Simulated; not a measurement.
**Dielectric response of BaO (110) films**

Wanted: ε of rocksalt BaO (110) by finite fields on slabs, and the band edges against the vacuum where run.

Method: plane-wave DFT, PBE, built-in PAW (set soft_1); PAW set soft_1, in the first sound run; inputs show where later runs differ.

## 1. The starting structure

The cell holds 10 atoms: 5 Ba and 5 O. Its edges and angles: a = 3.917 Å, b = 5.540 Å, c = 25.835 Å, α = 90.0°, β = 90.0°, γ = 90.0°. It derives from BaO (rocksalt BaO). Vacuum lies along c.

## 2. Relaxation, 10 atoms, units 5

The structure is relaxed first, because levels and dipoles at a surface follow the positions of the outer atoms.

input.yaml

```yaml
crystal:
  lattice:
    - [3.91737157, 0.0, 0.0]
    - [0.0, 5.54, 0.0]
    - [0.0, 0.0, 25.8347431355]
  atoms:
    - { symbol: Ba, position: [0.5, 0.5, 0.3483680853] }
    - { symbol: O, position: [0.5, 0.0, 0.3483680853] }
    - { symbol: Ba, position: [0.0, 0.0, 0.4241840426] }
    - { symbol: O, position: [0.0, 0.5, 0.4241840426] }
    - { symbol: Ba, position: [0.5, 0.5, 0.5] }
    - { symbol: O, position: [0.5, 0.0, 0.5] }
    - { symbol: Ba, position: [0.0, 0.0, 0.5758159574] }
    - { symbol: O, position: [0.0, 0.5, 0.5758159574] }
    - { symbol: Ba, position: [0.5, 0.5, 0.6516319147] }
    - { symbol: O, position: [0.5, 0.0, 0.6516319147] }
kpoints:
  mp_grid: { grid: [8, 6, 1] }
hamiltonian:
  xc: pbe
  pseudopotentials: { kind: paw, paw: { folder: soft_1 } }
scf:
  occupations: { method: fixed }
  convergence: { dr2_threshold: 1.0e-09 }
efield:
  axis: 3
  dipole_correction: true
  ramp_position: 0.97
  ramp_width: 0.06
relax:
  f_tol: 0.003
  max_steps: 100
output:
  write_potential: true
  write_density: true
  volumetric_format: npy
```

On the command line:

```sh
$ dft run input.yaml --threads 4 --pin off --max-ram 8192MiB --backend cpu --events-out ev --progress --plain --runs-dir out
```

Numbers of over 12 decimals in the logs are rounded to 6 here.

The program printed:

```text
Engine: dft, aarch64-unknown-linux-gnu
Pseudopotentials: kind: paw
Pseudopotential: Ba, paw, valence charge 10, recommended cutoff 420 eV (normal), soft_1/Ba.paw
Pseudopotential: O, paw, valence charge 6, recommended cutoff 420 eV (normal), soft_1/O.paw
Functional definition: PBE
  parameter kappa = 0.804
  parameter beta = 0.066725
  exchange = pbe_x(kappa = kappa, mu = beta*pi^2/3)
  correlation = pbe_c(beta = beta)
Crystal: 10 atoms, lattice volume = 560.672 Å³
Basis set: ecut = 420 eV, 10997 PW (Γ), exchange–correlation on 54×80×360 points (8 copies of the dense FFT grid, shifted against one another)
Bands: 50, of which v1, the nominal top of the filled ones, is band 40 counted from 1 (39 counted from 0)
Symmetry: 4 space group operations
k-points: 20 of 48
Non-local potential: Ba, projectors of the file, l = 0: 3, l = 1: 2, l = 2: 2, l = 3: 2
Non-local potential: O, projectors of the file, l = 0: 2, l = 1: 2, l = 2: 1
PAW form: soft (Blöchl's): semilocal exchange-correlation on the pseudo side does not see the compensation charge
PAW one-centre angular grid: Ba, 194 points (default); XC on 64 Gauss nodes
PAW one-centre angular grid: O, 110 points (default); XC on 64 Gauss nodes
Initial density: superposition of atomic densities (neutral atoms: chi_scale 0, normalization atom)
Initial wavefunctions: pseudopotential atomic-orbital guess
Functional: x = pbe(κ = 0.804, μ = 0.219515), c = pbe(β = 0.066725)
SCF iter   1: F=—  HF=-32612.143338 eV  |F-HF|=—  |Δ(HF+E_count)|=         —  Δρ=8.68e-2  dr2=6.08e1  ethr=3.10e-3  p=0.000 e·Å  D=3.29e-14 V/Å  ΔV_dip=-0.00 eV  dr2_dipole=2.50e-10  V_vac-E_F(+/−)=11.98/11.98 eV  ⟨swp⟩=7.2  Hψ=4483  notcnv=0  defer=156
efield: sawtooth ramp at fractional position 0.9700 (set: `efield.ramp_position`, or a place that a band, a saddle search or an elastic batch's reference lends), width 0.0600; the density the first Hamiltonian is built on has a dipole p = 0.000 e·Å; the dipole correction subtracts the counter field D = 3.29e-14 V/Å, which shifts the + side's vacuum level by -0.00 eV against the − side's; the planar-averaged density in the ramp window peaks in size at 2.0e-7 e/Å³
preconditioner: auto → Resta (q_TF=auto, 1.972 Å⁻¹)  ε∞=1.9  [insulator: Δε(μ)=4.647 eV  Ē_g=13.582 eV  n_scr=64 (ndim 8)  ℏωp=13.1 eV  f_vac=0.509  ε∞_Penn≈1.9  vacuum switching on, ρ_ref=1.3e-2 e/Å³]
SCF iter   2: F=—  HF=-32601.537656 eV  |F-HF|=—  |Δ(HF+E_count)|=    1.06e1  Δρ=8.76e-2  dr2=3.31e1  ethr=3.10e-3  p=0.000 e·Å  D=3.38e-6 V/Å  ΔV_dip=-0.00 eV  dr2_dipole=5.13e-8  V_vac-E_F(+/−)=3.67/3.67 eV  ⟨swp⟩=5.0  Hψ=2778  notcnv=0  defer=141  κ⁻¹=1.0e0(r=1)
density mixer auto → broyden: gapped, with many states about μ (density of states about μ 0.73 of a free-electron gas's, 64 screened modes)
SCF iter   3: F=—  HF=-32596.634182 eV  |F-HF|=—  |Δ(HF+E_count)|=    4.90e0  Δρ=1.76e-2  dr2=3.65e0  ethr=3.10e-3  p=-0.000 e·Å  D=-2.47e-5 V/Å  ΔV_dip=0.00 eV  dr2_dipole=1.52e-8  V_vac-E_F(+/−)=5.48/5.48 eV  ⟨swp⟩=3.6  Hψ=2361  notcnv=0  defer=127  κ⁻¹=9.9e-3(r=2)
SCF iter   4: F=—  HF=-32595.973598 eV  |F-HF|=—  |Δ(HF+E_count)|=   6.61e-1  Δρ=9.94e-3  dr2=6.66e-1  ethr=3.10e-3  p=-0.000 e·Å  D=-6.32e-6 V/Å  ΔV_dip=0.00 eV  dr2_dipole=7.67e-10  V_vac-E_F(+/−)=3.87/3.87 eV  ⟨swp⟩=2.0  Hψ=1395  notcnv=0  defer=127  κ⁻¹=3.8e-3(r=3)
SCF iter   5: F=—  HF=-32595.906022 eV  |F-HF|=—  |Δ(HF+E_count)|=   6.76e-2  Δρ=5.15e-3  dr2=1.44e-1  ethr=8.33e-4  p=0.000 e·Å  D=6.40e-6 V/Å  ΔV_dip=-0.00 eV  dr2_dipole=9.63e-10  V_vac-E_F(+/−)=2.95/2.95 eV  ⟨swp⟩=2.6  Hψ=1524  notcnv=0  defer=158  κ⁻¹=7.9e-4(r=4)
SCF iter   6: F=—  HF=-32595.901899 eV  |F-HF|=—  |Δ(HF+E_count)|=   4.12e-3  Δρ=2.39e-3  dr2=5.32e-2  ethr=1.80e-4  p=-0.000 e·Å  D=-1.34e-6 V/Å  ΔV_dip=0.00 eV  dr2_dipole=2.10e-11  V_vac-E_F(+/−)=3.29/3.29 eV  ⟨swp⟩=3.0  Hψ=1610  notcnv=0  defer=160  κ⁻¹=4.1e-5(r=5)
SCF iter   7: F=—  HF=-32595.902612 eV  |F-HF|=—  |Δ(HF+E_count)|=   7.13e-4  Δρ=1.55e-3  dr2=2.41e-2  ethr=6.65e-5  p=-0.000 e·Å  D=-1.14e-6 V/Å  ΔV_dip=0.00 eV  dr2_dipole=1.83e-10  V_vac-E_F(+/−)=2.88/2.88 eV  ⟨swp⟩=3.4  Hψ=1649  notcnv=0  defer=160  κ⁻¹=1.2e-5(r=6)
SCF iter   8: F=—  HF=-32595.898340 eV  |F-HF|=—  |Δ(HF+E_count)|=   4.27e-3  Δρ=3.15e-4  dr2=1.05e-3  ethr=3.01e-5  p=0.000 e·Å  D=9.89e-7 V/Å  ΔV_dip=-0.00 eV  dr2_dipole=1.12e-10  V_vac-E_F(+/−)=3.01/3.01 eV  ⟨swp⟩=2.4  Hψ=1241  notcnv=0  defer=160  κ⁻¹=1.7e-6(r=7)
SCF iter   9: F=—  HF=-32595.898211 eV  |F-HF|=—  |Δ(HF+E_count)|=   1.28e-4  Δρ=8.87e-5  dr2=4.18e-5  ethr=1.31e-6  p=-0.000 e·Å  D=-9.60e-7 V/Å  ΔV_dip=0.00 eV  dr2_dipole=1.08e-10  V_vac-E_F(+/−)=3.04/3.04 eV  ⟨swp⟩=2.0  Hψ=1271  notcnv=0  defer=160  κ⁻¹=3.0e-7(r=8)
SCF iter  10: F=—  HF=-32595.898238 eV  |F-HF|=—  |Δ(HF+E_count)|=   2.66e-5  Δρ=3.58e-5  dr2=8.66e-6  ethr=5.22e-8  p=0.000 e·Å  D=7.57e-7 V/Å  ΔV_dip=-0.00 eV  dr2_dipole=4.68e-11  V_vac-E_F(+/−)=3.04/3.04 eV  ⟨swp⟩=2.0  Hψ=1587  notcnv=0  defer=149  κ⁻¹=6.7e-8(r=8)
SCF iter  11: F=—  HF=-32595.898240 eV  |F-HF|=—  |Δ(HF+E_count)|=   2.05e-6  Δρ=1.82e-5  dr2=2.38e-6  ethr=1.08e-8  p=-0.000 e·Å  D=-1.11e-6 V/Å  ΔV_dip=0.00 eV  dr2_dipole=1.40e-10  V_vac-E_F(+/−)=3.04/3.04 eV  ⟨swp⟩=2.2  Hψ=1477  notcnv=0  defer=126  κ⁻¹=1.6e-7(r=8)
SCF iter  12: F=—  HF=-32595.898282 eV  |F-HF|=—  |Δ(HF+E_count)|=   4.21e-5  Δρ=5.52e-6  dr2=2.01e-7  ethr=2.97e-9  p=0.000 e·Å  D=1.86e-6 V/Å  ΔV_dip=-0.00 eV  dr2_dipole=3.94e-10  V_vac-E_F(+/−)=3.04/3.04 eV  ⟨swp⟩=2.1  Hψ=1649  notcnv=0  defer=113  κ⁻¹=1.1e-7(r=8)
SCF iter  13: F=—  HF=-32595.898282 eV  |F-HF|=—  |Δ(HF+E_count)|=   2.85e-9  Δρ=2.54e-6  dr2=3.40e-8  ethr=2.52e-10  p=-0.000 e·Å  D=-1.80e-6 V/Å  ΔV_dip=0.00 eV  dr2_dipole=3.78e-10  V_vac-E_F(+/−)=3.04/3.04 eV  ⟨swp⟩=2.0  Hψ=1562  notcnv=0  defer=113  κ⁻¹=1.3e-7(r=8)
SCF iter  14: F=—  HF=-32595.898282 eV  |F-HF|=—  |Δ(HF+E_count)|=   6.82e-9  Δρ=7.19e-7  dr2=2.02e-9  ethr=4.25e-11  p=0.000 e·Å  D=2.34e-7 V/Å  ΔV_dip=-0.00 eV  dr2_dipole=6.64e-12  V_vac-E_F(+/−)=3.04/3.04 eV  ⟨swp⟩=2.0  Hψ=1562  notcnv=0  defer=113  κ⁻¹=3.6e-8(r=8)
SCF iter  15: F=-32595.898282 eV  HF=-32595.898282 eV  |F-HF|=7.28e-11  |Δ(HF+E_count)|=   1.71e-9  Δρ=2.05e-7  dr2=2.33e-10  ethr=1.25e-12  p=-0.000 e·Å  D=-1.55e-9 V/Å  ΔV_dip=0.00 eV  dr2_dipole=1.81e-15  V_vac-E_F(+/−)=3.04/3.04 eV  ⟨swp⟩=7.4  Hψ=5422  notcnv=0
SCF 1 converged in 15 iterations: F = -32595.898282 eV  dr2 = 2.33e-10
  greatest PAW one-centre occupation: 0.956 electrons in one spin orbital (limit 2), on the Ba atom at site 6 (counted from 0), in its partial waves of l = 0
[...]
relax step   5: F+E_penalty+E_count = -32596.40812298 eV  Δ(F+E_penalty+E_count) = -3.220e-3 eV  max|allowed force component| = 2.468e-2 eV/Å  Δτ_max = 0.0273 Å  (9 SCF iters, accepted)
[...]
relax step   6: F+E_penalty+E_count = -32596.40834869 eV  Δ(F+E_penalty+E_count) = -2.257e-4 eV  max|allowed force component| = 1.110e-2 eV/Å  Δτ_max = 0.0126 Å  (8 SCF iters, accepted)
SCF iter   1: F=—  HF=-32596.408461 eV  |F-HF|=—  |Δ(HF+E_count)|=         —  Δρ=1.44e-4  dr2=3.69e-4  ethr=3.69e-6  p=0.000 e·Å  D=8.04e-9 V/Å  ΔV_dip=-0.00 eV  dr2_dipole=1.48e-15  V_vac-E_F(+/−)=2.60/2.60 eV  ⟨swp⟩=2.6  Hψ=1683  notcnv=0  defer=160
efield: sawtooth ramp at fractional position 0.9700 (set: `efield.ramp_position`, or a place that a band, a saddle search or an elastic batch's reference lends), width 0.0600; the density the first Hamiltonian is built on has a dipole p = 0.000 e·Å; the dipole correction subtracts the counter field D = 8.04e-9 V/Å, which shifts the + side's vacuum level by -0.00 eV against the − side's; the planar-averaged density in the ramp window peaks in size at 2.1e-7 e/Å³
preconditioner: auto → Resta (q_TF=auto, 1.972 Å⁻¹)  ε∞=2.4  [insulator: Δε(μ)=1.374 eV  Ē_g=10.991 eV  n_scr=64 (ndim 8)  ℏωp=13.1 eV  f_vac=0.574  ε∞_Penn≈2.4  vacuum switching on, ρ_ref=8.8e-3 e/Å³]
SCF iter   2: F=—  HF=-32596.408378 eV  |F-HF|=—  |Δ(HF+E_count)|=   8.33e-5  Δρ=7.74e-5  dr2=4.73e-5  ethr=4.61e-7  p=0.000 e·Å  D=1.73e-9 V/Å  ΔV_dip=-0.00 eV  dr2_dipole=1.02e-14  V_vac-E_F(+/−)=2.60/2.60 eV  ⟨swp⟩=2.0  Hψ=1284  notcnv=0  defer=133  κ⁻¹=1.0e0(r=1)
density mixer auto → broyden: gapped, where msr1 would fit the directions that read negative (density of states about μ 0.16 of a free-electron gas's, 64 screened modes)
SCF iter   3: F=—  HF=-32596.408373 eV  |F-HF|=—  |Δ(HF+E_count)|=   4.55e-6  Δρ=5.45e-5  dr2=1.77e-5  ethr=5.92e-8  p=-0.000 e·Å  D=-1.63e-8 V/Å  ΔV_dip=0.00 eV  dr2_dipole=8.74e-15  V_vac-E_F(+/−)=2.60/2.60 eV  ⟨swp⟩=2.0  Hψ=1472  notcnv=0  defer=61  κ⁻¹=1.9e-1(r=2)
SCF iter   4: F=—  HF=-32596.408367 eV  |F-HF|=—  |Δ(HF+E_count)|=   6.69e-6  Δρ=1.61e-5  dr2=1.75e-6  ethr=2.21e-8  p=-0.000 e·Å  D=-3.24e-8 V/Å  ΔV_dip=0.00 eV  dr2_dipole=1.00e-14  V_vac-E_F(+/−)=2.60/2.60 eV  ⟨swp⟩=2.0  Hψ=1468  notcnv=0  defer=61  κ⁻¹=9.4e-3(r=3)
SCF iter   5: F=—  HF=-32596.408406 eV  |F-HF|=—  |Δ(HF+E_count)|=   3.97e-5  Δρ=4.86e-6  dr2=1.18e-7  ethr=2.19e-9  p=-0.000 e·Å  D=-1.00e-8 V/Å  ΔV_dip=0.00 eV  dr2_dipole=4.93e-16  V_vac-E_F(+/−)=2.60/2.60 eV  ⟨swp⟩=2.3  Hψ=1499  notcnv=0  defer=61  κ⁻¹=3.5e-4(r=4)
SCF iter   6: F=—  HF=-32596.408406 eV  |F-HF|=—  |Δ(HF+E_count)|=   4.32e-8  Δρ=1.98e-6  dr2=2.08e-8  ethr=1.48e-10  p=-0.000 e·Å  D=-1.53e-8 V/Å  ΔV_dip=0.00 eV  dr2_dipole=5.41e-17  V_vac-E_F(+/−)=2.60/2.60 eV  ⟨swp⟩=2.0  Hψ=1536  notcnv=0  defer=61  κ⁻¹=1.2e-4(r=5)
SCF iter   7: F=—  HF=-32596.408406 eV  |F-HF|=—  |Δ(HF+E_count)|=  6.80e-10  Δρ=6.73e-7  dr2=2.22e-9  ethr=2.60e-11  p=-0.000 e·Å  D=-1.45e-8 V/Å  ΔV_dip=0.00 eV  dr2_dipole=4.61e-16  V_vac-E_F(+/−)=2.60/2.60 eV  ⟨swp⟩=2.0  Hψ=1579  notcnv=0  defer=61  κ⁻¹=5.1e-6(r=6)
SCF iter   8: F=-32596.408406 eV  HF=-32596.408406 eV  |F-HF|=1.78e-10  |Δ(HF+E_count)|=   1.62e-9  Δρ=1.81e-7  dr2=3.56e-10  ethr=1.25e-12  p=-0.000 e·Å  D=-8.18e-9 V/Å  ΔV_dip=0.00 eV  dr2_dipole=2.51e-16  V_vac-E_F(+/−)=2.60/2.60 eV  ⟨swp⟩=7.0  Hψ=5383  notcnv=0
SCF 7 converged in 8 iterations: F = -32596.408406 eV  dr2 = 3.56e-10
relax step   7: F+E_penalty+E_count = -32596.40840623 eV  Δ(F+E_penalty+E_count) = -5.754e-5 eV  max|allowed force component| = 5.196e-4 eV/Å  Δτ_max = 0.0040 Å  (8 SCF iters, accepted)
NSCF: frozen V_eff on 20 k-points
the band table was solved once a step of the walk had ended and its energy, with any forces and stress, was formed, with the checks that follow a solve (5706 applications of the Hamiltonian). They found nothing against the state; the energy, forces and stress were not computed again (output.eigenvalues in the input reference)
WARN: The output density's exchange-correlation potential varies sharply where the density is thin. Do not read a vacuum level from v_tot or v_xc, or from such a field of the output density. On a cell that repeats whose density bears no net charge and no dipole along the vacuum's axis use v_es (v_loc + v_h of the components); under efield.dipole_correction with no amplitude use v_es + v_field, which holds any externa [...]
SCF converged after 8 iterations
Stability not checked: this state was not tested for a lower state beside it, because the mixer in use, unlike msr1, does not test its closes by its own steps (another_mixer; see scf.mixing.algorithm and scf.lower_state_search)
Free energy (F): -32596.408406 eV
Harris-Foulkes:  -32596.408406 eV  (|F-HF|=1.78e-10)
Internal energy: -32596.408406 eV  (E = F + TS)
E sigma→0 (E₀):  -32596.408406 eV
Fermi energy:    1.812252 eV
Dipole field:    D = 0.000000 V/Å  (p = 0.000000 e·Å, saw-weighted, corrected)
Work function:   Φ+ = 2.5964 eV   Φ− = 2.5963 eV
Levels:          The Fermi level and band energies are counted from a zero that moves with the ramp; work functions are not
--- Per-component energies (eV) ---
  E_band       = -659.497783
  E_kinetic    = 1639.238977
  E_local      = -48286.356985  (includes V_loc(G=0)·N_el)
  E_nonlocal   = 728.605207
  E_hartree    = 23392.559098
  E_xc         = -1354.435603
  E_vxc        = -1104.431541  (∫ρ·V_xc dr)
  E_paw        = -26786.993931  (= ΣΔE_a)
  E_vpaw       = -421.677588  (= ΣTr[D̂ρ^β])
  E_aug_tail   = 0.003707  (compensation charges beyond the density's cutoff)
  E_efield     = 0.000000  (sawtooth field / dipole correction)
  E_vefield    = 0.000000  (∫n·V_field dr)
  E_ewald      = 18070.971125
  E_smearing   = -0.000000  (= −TS)
  E_closure    = 0.000000  (closes the sum)
  Σ components = -32596.408406   (vs F -32596.408406, Δ=0.00e0)
--- Forces (eV/Å), atoms counted from 1 ---
  atom   1  Ba     0.00000000    -0.00000000    -0.00040456
  atom   2  O      0.00000000    -0.00000000    -0.00018669
  atom   3  Ba     0.00000000     0.00000000     0.00006070
  atom   4  O      0.00000000    -0.00000000    -0.00051960
  atom   5  Ba     0.00000000     0.00000000     0.00000014
  atom   6  O      0.00000000    -0.00000000    -0.00000005
  atom   7  Ba     0.00000000    -0.00000000    -0.00006059
  atom   8  O      0.00000000     0.00000000     0.00051948
  atom   9  Ba     0.00000000     0.00000000     0.00040457
  atom  10  O      0.00000000     0.00000000     0.00018664
  max |Σ_I F_I| component: 3.48e-8 eV/Å
--- Band table (eV; the first three rows and the last of 20) ---
  k-point 0: bands = [... 36 lower, 1.3760, 1.4737, 1.5128, 1.7205, 3.1918, 3.3286, 3.5773, 4.4538, ... 6 higher]
  k-point 1: bands = [... 36 lower, 1.2370, 1.2971, 1.4042, 1.6957, 3.3149, 3.4405, 3.6336, 4.5870, ... 6 higher]
  k-point 2: bands = [... 36 lower, 0.8222, 1.2443, 1.3223, 1.6474, 3.6023, 3.7229, 3.7533, 4.7645, ... 6 higher]
  k-point 19: bands = [... 36 lower, 1.1702, 1.4239, 1.5919, 1.6871, 4.9485, 5.0103, 5.3877, 5.5921, ... 6 higher]
--- Relaxed structure (7 steps of the walk, 6 accepted, 0 SCFs on fresh bases) ---
  F+E_penalty+E_count = -32596.40840623 eV   max|allowed force component| = 5.196e-4 eV/Å
  atoms:
    - { symbol: Ba, position: [0.500000, 0.500000, 0.350007] }
    - { symbol: O, position: [0.500000, 2.3535678725233577e-18, 0.357460] }
    - { symbol: Ba, position: [0.0, -9.200133016598554e-19, 0.420630] }
    - { symbol: O, position: [0.0, 0.500000, 0.416116] }
    - { symbol: Ba, position: [0.500000, 0.500000, 0.500000] }
    - { symbol: O, position: [0.500000, 0, 0.500000] }
    - { symbol: Ba, position: [0.0, 9.200132525195826e-19, 0.579370] }
    - { symbol: O, position: [0.0, 0.500000, 0.583884] }
    - { symbol: Ba, position: [0.500000, 0.500000, 0.649993] }
    - { symbol: O, position: [0.500000, -2.353567759978935e-18, 0.642540] }
```

The job ended after 90 s (4 threads of Arm Neoverse V2, shared host; peak memory 1.2 GiB).

Relaxation path:

```csv
step,energy less that of the first step (eV),largest force component (eV/Å)
1,0.0000,1.0286
2,-0.4373,0.5908
3,-0.3739,0.7524
4,-0.5066,0.1510
5,-0.5098,0.0247
6,-0.5101,0.0111
7,-0.5101,0.0005
```

Relaxation step 3 was tried and not accepted.

Forces are held to the 4 operations that the run works with; a distortion that breaks them can't arise in this run.

The atoms that moved most (Å):

```csv
atom,dx,dy,dz,length
O2,0.000,0.000,0.235,0.235
O10,0.000,0.000,-0.235,0.235
O4,0.000,0.000,-0.208,0.208
O8,0.000,0.000,0.208,0.208
Ba3,0.000,0.000,-0.092,0.092
Ba7,0.000,0.000,0.092,0.092
Ba1,0.000,0.000,0.042,0.042
Ba9,0.000,0.000,-0.042,0.042
```

The relaxed structure:

```cif
data_structure
_symmetry_space_group_name_H-M 'P 1'
_symmetry_Int_Tables_number 1
_cell_length_a 3.9174
_cell_length_b 5.5400
_cell_length_c 25.8347
_cell_angle_alpha 90.000
_cell_angle_beta 90.000
_cell_angle_gamma 90.000
_cell_volume 560.67
loop_
_atom_site_label
_atom_site_type_symbol
_atom_site_fract_x
_atom_site_fract_y
_atom_site_fract_z
_atom_site_occupancy
Ba1 Ba 0.50000 0.50000 0.35001 1
O2 O 0.50000 0.00000 0.35746 1
Ba3 Ba 0.00000 0.00000 0.42063 1
O4 O 0.00000 0.50000 0.41612 1
Ba5 Ba 0.50000 0.50000 0.50000 1
O6 O 0.50000 0.00000 0.50000 1
Ba7 Ba 0.00000 0.00000 0.57937 1
O8 O 0.00000 0.50000 0.58388 1
Ba9 Ba 0.50000 0.50000 0.64999 1
O10 O 0.50000 0.00000 0.64254 1
```

This step gave:

```
gap on the k-mesh             : 1.380 eV
dipole along the normal       : 1.41e-8 e·Å
ionisation energy, upper face : 2.596 eV
electron affinity, upper face : 1.217 eV
```

Running mean over 1.959 Å of the planar mean; the ramp of the sawtooth is left out. The electron's electrostatic potential energy less the highest filled level by z:

z (Å), electron's electrostatic potential energy less the highest filled level (eV) and a bar from the least value:
```
      3.5       2.60 ##############################
      4.0       2.60 ##############################
      4.5       2.60 ##############################
      5.0       2.59 ##############################
      5.5       2.59 ##############################
      6.0       2.57 ##############################
      6.5       2.52 ##############################
      7.0       2.33 #############################
      7.5       1.54 ##########################
      8.0      -0.49 ###################
      8.5      -3.03 ##########
      9.0      -4.46 #####
      9.5      -5.24 ##
     10.0      -5.71 
     10.5      -5.21 ##
     11.0      -4.67 ####
     11.5      -4.30 #####
     12.0      -4.27 #####
     12.5      -4.69 ####
     13.0      -4.84 ###
     13.5      -4.54 ####
     14.0      -4.22 #####
     14.5      -4.42 #####
     15.0      -4.79 ###
     15.5      -5.46 #
     16.0      -5.66 
     16.5      -4.97 ###
     17.0      -4.14 ######
     17.5      -2.25 ############
     18.0       0.32 ######################
     18.5       1.92 ############################
     19.0       2.42 #############################
     19.5       2.54 ##############################
     20.0       2.58 ##############################
     20.5       2.59 ##############################
     21.0       2.59 ##############################
     21.5       2.60 ##############################
     22.0       2.60 ##############################
     22.5       2.60 ##############################
```

The relaxation took 7 steps and lowered the energy by 0.51 eV; the largest force on the free atoms ends at 5.2e-4 eV/Å.

The gap is 1.38 eV, with the valence edge 2.60 eV and the conduction edge 1.22 eV under the upper vacuum level.

(Continued in part 2 of 5.)

[Logs are printed without paths, hosts, clocks, repeated set-up lines and the standing remarks that a program may print on its own settings, such as how far it seeks lower states.]

[Hosts, paths, dates, database ids (printed as entryN), source tags and the programs' standing remarks are cut or masked in the printed files.]

[Maps of the electrostatic potential energy from the program leave out the sawtooth potential of an applied field or a dipole correction, so their vacuum need not be flat; planar profiles and work functions include it.]
